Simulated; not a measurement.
# Simulated STM of Pd(111)-(√3×√3)R30°-La surface alloy, part 2 of 2

Wanted: filled- and empty-state images of Pd(111)-(√3×√3)R30°-La surface alloy.

Plane-wave DFT, PBE-D3(BJ), built-in PAW (the session's first sound run).

So far, work function, upper face (eV): step 2 (relaxing the slab) 2.45.

**3. Band densities for the images (continued)**

Band density in the ca plane at fractional y = 0.667, with atoms of Pd and La within 0.2 Å of it.

Values in Å⁻³, 7 rows by 16 columns, each cell a mean:
```
0.1 0.1 0.3 0.9 0.1 0.0 0.0 0.0 0.0 0.0 0.0 0.0 0.0 0.0 0.0 0.0
0.7 0.6 0.0 0.1 0.0 0.0 0.0 0.0 0.0 0.0 0.0 0.0 0.0 0.0 0.0 0.0
0.9 1.0 0.0 0.0 0.0 0.0 0.0 0.0 0.1 0.0 0.0 0.0 0.0 0.0 0.0 0.0
0.2 0.2 0.0 0.0 0.1 0.5 0.1 0.0 0.0 0.0 0.0 0.0 0.0 0.0 0.0 0.0
0.0 0.0 0.0 0.0 0.1 1.2 0.3 0.0 0.0 0.0 0.0 0.0 0.0 0.0 0.0 0.0
0.0 0.0 0.1 0.2 0.1 0.5 0.1 0.0 0.0 0.0 0.0 0.0 0.0 0.0 0.0 0.0
0.0 0.0 0.4 1.1 0.1 0.0 0.0 0.0 0.0 0.0 0.0 0.0 0.0 0.0 0.0 0.0
```
Columns run along c (16.0 Å, from fractional 0.30 to 0.94 of the cell), rows up along a (4.8 Å). Atoms in or near the plane, at fractional coordinates: Pd at (0.34, 0.67), Pd at (0.43, 0.00), Pd at (0.52, 0.34), La at (0.64, 0.67).

By hand: a state at energy E under a flat barrier decays with κ = 0.512 √(barrier in eV) Å⁻¹. For the window at +0.05 V the mean barrier is 2.45 − (+0.03) = 2.43 eV, so κ = 0.80 Å⁻¹ for states at the zone centre; the fit gives 0.85 Å⁻¹. It is larger, as for states with momentum along the surface, which decay faster.

Over the biases and setpoints the corrugation runs from 0.078 to 1.2 Å.

**4. The same run with other settings**

A run with a changed input: it repeats the earlier run that gave the images with kpoints.mp_grid.grid from [18, 18, 1] to [4, 4, 1]; its output block differs too.

input.yaml

```yaml
crystal:
  lattice:
    - [4.7642575497, 0.0, 0.0]
    - [2.3821287749, 4.1259680682, 0.0]
    - [0.0, 0.0, 25.1256776414]
  atoms:
    - { symbol: Pd, position: [0.0, 0.0, 0.3382993335] }
    - { symbol: Pd, position: [0.3333333333, 0.3333333333, 0.3382993335] }
    - { symbol: Pd, position: [0.6666666667, 0.6666666667, 0.3382993335] }
    - { symbol: Pd, position: [1.7e-09, 0.6666666667, 0.4276856808] }
    - { symbol: Pd, position: [0.3333333317, 1.7e-09, 0.4276856808] }
    - { symbol: Pd, position: [0.6666666667, 0.3333333317, 0.4276856808] }
    - { symbol: Pd, position: [-0.0033892546, 0.336722588, 0.5181560591] }
    - { symbol: Pd, position: [0.336722588, 0.6666666667, 0.5181560591] }
    - { symbol: Pd, position: [0.6666666667, -0.0033892546, 0.5181560591] }
    - { symbol: Pd, position: [0.0, 0.0, 0.606575468] }
    - { symbol: Pd, position: [0.3333333333, 0.3333333333, 0.606575468] }
    - { symbol: La, position: [0.6666666667, 0.6666666667, 0.6357228021] }
kpoints:
  mp_grid: { grid: [4, 4, 1] }
hamiltonian:
  xc: pbe
  dispersion: d3bj
scf:
  occupations: { method: fermi_dirac, width: 0.05 }
  convergence: { dr2_threshold: 1.0e-09 }
  n_extra_bands: 25
efield:
  axis: 3
  dipole_correction: true
  ramp_position: 0.97
  ramp_width: 0.06
output:
  band_densities: [{ e_range: [-0.4, 0] }, { e_range: [0, 0.4] }]
  write_potential: true
  write_density: true
  volumetric_format: npy
```

On the command line:

```bash
$ dft run input.yaml --threads 4 --pin off --max-ram 6144MiB --backend cpu --events-out ev --progress --plain --runs-dir out
```

The job ended after 16 s (4 threads of Arm Neoverse V1, shared host; peak memory 1.2 GiB).

```tsv
quantity	this run	earlier run	difference
work function, upper face (eV)	2.434	2.451	-0.017
work function, lower face (eV)	5.298	5.276	0.022
dipole along the normal (e·Å)	0.3111	0.3069	0.0042
decay constant at -0.4 V (Å⁻¹)	0.8119	0.8169	-0.0051
corrugation at -0.4 V, setpoint from 2.5 Å (Å)	0.6149	0.7912	-0.18
decay constant at +0.4 V (Å⁻¹)	0.8700	0.7976	0.072
```

What moves beyond 0.01 in its unit (for the dipole 0.5 % and 5e-5 e·Å, for corrugations under 0.1 Å a tenth of their size): corrugation at -0.4 V, setpoint from 2.5 Å (-0.176 Å), decay constant at +0.4 V (+0.0724 Å⁻¹), dipole along the normal (+0.00425 e·Å), work function, lower face (+0.0221 eV) and work function, upper face (-0.017 eV).

The change shows in the results, which are not taken further.

**5. A changed input**

An input spoilt on purpose, to show how the run answers: it repeats the earlier run that gave the images with efield.ramp_position from 0.97 to 0.449, and scf.max_iter set to 60; its output block differs too.

Changes to input.yaml since step 4:

```diff
@@ -19,3 +19,3 @@
 kpoints:
-  mp_grid: { grid: [4, 4, 1] }
+  mp_grid: { grid: [18, 18, 1] }
 hamiltonian:
@@ -27,2 +27,3 @@
   n_extra_bands: 25
+  max_iter: 60
 efield:
@@ -30,3 +31,3 @@
   dipole_correction: true
-  ramp_position: 0.97
+  ramp_position: 0.449
   ramp_width: 0.06
```

Wall time 0.69 s (4 threads); peak memory 1.1 GiB.

The program refused the input before any cycle.

The program's message: “Error: efield: ion 6 (Pd) at fractional coordinate 0.5182 along the field axis lies inside the sawtooth ramp with 2 of the planes that the density is read on at each end, [0.4379, 0.5201] — the ramp m …”

The fault put into the input: the ramp among the atoms.

**6. Outcome**

```
work function                                                          : 2.45 eV
filled states, sample bias -0.05 V, setpoint the mean density at 2.5 Å : corrugation 1.2 Å, highest over Pd
filled states, sample bias -0.05 V, setpoint the mean density at 4 Å   : corrugation 0.24 Å, highest over Pd
filled states, sample bias -0.4 V, setpoint the mean density at 2.5 Å  : corrugation 0.79 Å, highest over Pd
filled states, sample bias -0.4 V, setpoint the mean density at 4 Å    : corrugation 0.18 Å, highest over Pd
filled states, sample bias -1.2 V, setpoint the mean density at 2.5 Å  : corrugation 0.78 Å, highest over Pd
filled states, sample bias -1.2 V, setpoint the mean density at 4 Å    : corrugation 0.17 Å, highest over Pd
empty states, sample bias +0.05 V, setpoint the mean density at 2.5 Å  : corrugation 0.51 Å, highest over Pd
empty states, sample bias +0.05 V, setpoint the mean density at 4 Å    : corrugation 0.13 Å, highest over Pd
empty states, sample bias +0.4 V, setpoint the mean density at 2.5 Å   : corrugation 0.56 Å, highest over Pd
empty states, sample bias +0.4 V, setpoint the mean density at 4 Å     : corrugation 0.15 Å, highest over Pd
empty states, sample bias +1.2 V, setpoint the mean density at 2.5 Å   : corrugation 0.20 Å, highest over Pd
empty states, sample bias +1.2 V, setpoint the mean density at 4 Å     : corrugation 0.078 Å, highest over Pd
```

In words: The bright spots lie over Pd in the filled states and over Pd in the empty states, with corrugations from 0.078 to 1.2 Å. Between 3 and 5 Å the density falls as exp(−2κz) with κ from 0.55 to 0.87 Å⁻¹, so the current drops by a factor of 3.0 to 5.7 per ångström. Windows of 0.1 eV or less hold few states of the mesh, so their images are sensitive to sampling. The Tersoff-Hamann model takes an s-wave tip and leaves out forces between tip and sample. Images nearer than 3 Å are at the edge of what it can describe. The in-plane cell was held at the value typed in, not relaxed. Spin-orbit coupling is left out, which matters for the bands of elements this heavy.

[Logs are printed without paths, hosts, clocks, repeated set-up lines and the standing remarks that a program may print on its own settings, such as how far it seeks lower states.]

[Hosts, paths, dates, database ids (printed as entryN), source tags and the programs' standing remarks are cut or masked in the printed files.]
